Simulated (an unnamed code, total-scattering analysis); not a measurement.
# La4Ti9O24: neutron weights and totals by hand

A simulated model of La4Ti9O24 at 2000 K, fixed volume (mean pressure 5.8 GPa), from ab initio molecular dynamics with the unnamed code (PBE, plane waves, PAW set soft_1, Langevin thermostat, no spin, fixed volume). The average runs over 2.81 ps of 111 atoms, so shells between rare elements are rough. Mean temperature 2059 K, largest m.s.d. 5.05 Å², energy drift -31 meV an atom (last third less first, no steady trend), Langevin friction 2 ps⁻¹; the first quarter of the run is discarded. Preparation: a classical melt of Nd4Ti9O24 with the elements renamed and the cell rescaled, then 1.7 ps at 2800 K with a cheaper basis and a friction of 10 ps⁻¹ (mean temperature of the first stage 2854 K), too short to forget the start in full. It is a liquid. Atom fractions La 0.1081, Ti 0.2432, O 0.6486; masses La 138.905, Ti 47.867, O 15.999 u; density 4.6000 g/cm³; coherent lengths La 8.24, Ti -3.37, O 5.8037 fm. Faber–Ziman partials at a few Q:

| Q (Å⁻¹) | S O–O | S La–O | S Ti–O | S La–Ti | S La–La | S Ti–Ti |
| --- | --- | --- | --- | --- | --- | --- |
| 1.90 | -0.064 | -0.072 | 0.923 | 3.173 | 3.186 | 0.579 |
| 2.70 | 2.223 | 2.080 | -0.477 | -0.274 | -0.253 | 1.319 |
| 5.30 | 1.203 | 1.174 | 0.655 | 1.060 | 1.134 | 0.799 |

The pair function g(TiO), r in Å, every 0.06 Å up to its first minimum: 1.47 0.01, 1.53 0.04, 1.59 0.25, 1.65 1.04, 1.71 2.90, 1.77 4.39, 1.83 5.14, 1.89 5.17, 1.95 4.29, 2.01 3.59, 2.07 2.75, 2.13 1.99, 2.19 1.52, 2.25 1.13, 2.31 0.82, 2.37 0.72, 2.43 0.54, 2.49 0.41, 2.55 0.42, 2.61 0.30, 2.67 0.28, 2.73 0.25.

**Tasks.** (a) The number density. (b) The neutron weights. (c) The neutron S(Q) at the listed Q. (d) The number of O around Ti.

(a) The mean mass is 0.1081×138.905 + 0.2432×47.867 + 0.6486×15.999 = 37.034 u, so ρ₀ = 4.6000/(37.034 × 1.66054) = 0.07480 Å⁻³.

(b) ⟨b⟩ = 0.1081×8.24 + 0.2432×(-3.37) + 0.6486×5.8037 = 3.835 fm. The weight of a pair is ci cj bi bj (2 − δij)/⟨b⟩²: O–O 0.963, La–O 0.456, Ti–O -0.419, La–Ti -0.099, La–La 0.054, Ti–Ti 0.046; they sum to 1.000.

(c) S = 1 + Σ w (Sij − 1). At 1.90 Å⁻¹: 1 − 1.025 − 0.489 + 0.032 − 0.216 + 0.118 − 0.019 = -0.599; La–La pushes up most; O–O pulls down most. At 2.70 Å⁻¹: 1 + 1.178 + 0.492 + 0.620 + 0.126 − 0.068 + 0.015 = 3.363; O–O pushes up most; La–La pulls down most. At 5.30 Å⁻¹: 1 + 0.196 + 0.079 + 0.145 − 0.006 + 0.007 − 0.009 = 1.412; O–O pushes up most.

(d) n = 4πρ₀ c(O) Σ r² g Δr. The sum Σ r² g over the listed points is 148.9 Å², so n = 4π × 0.07480 × 0.6486 × 148.9 × 0.06 = 5.45; counting pairs in the frames up to 2.74 Å gives 5.44. By balance, each O has n c(Ti)/c(O) = 2.04 Ti.

Wall times in the study that this comes from, which may hold more runs than are used here (unnamed code, PBE, La4Ti9O24, 111 atoms, k-mesh 1×1×1), all on 1 × NVIDIA GB200 with 16 threads of Arm Neoverse V2, shared host:

| run | cutoff | wall time |
| --- | --- | --- |
| dynamics of 1106 steps | 320 eV | 8.4 min |
| dynamics of 2486 steps | 420 eV | 20 min |
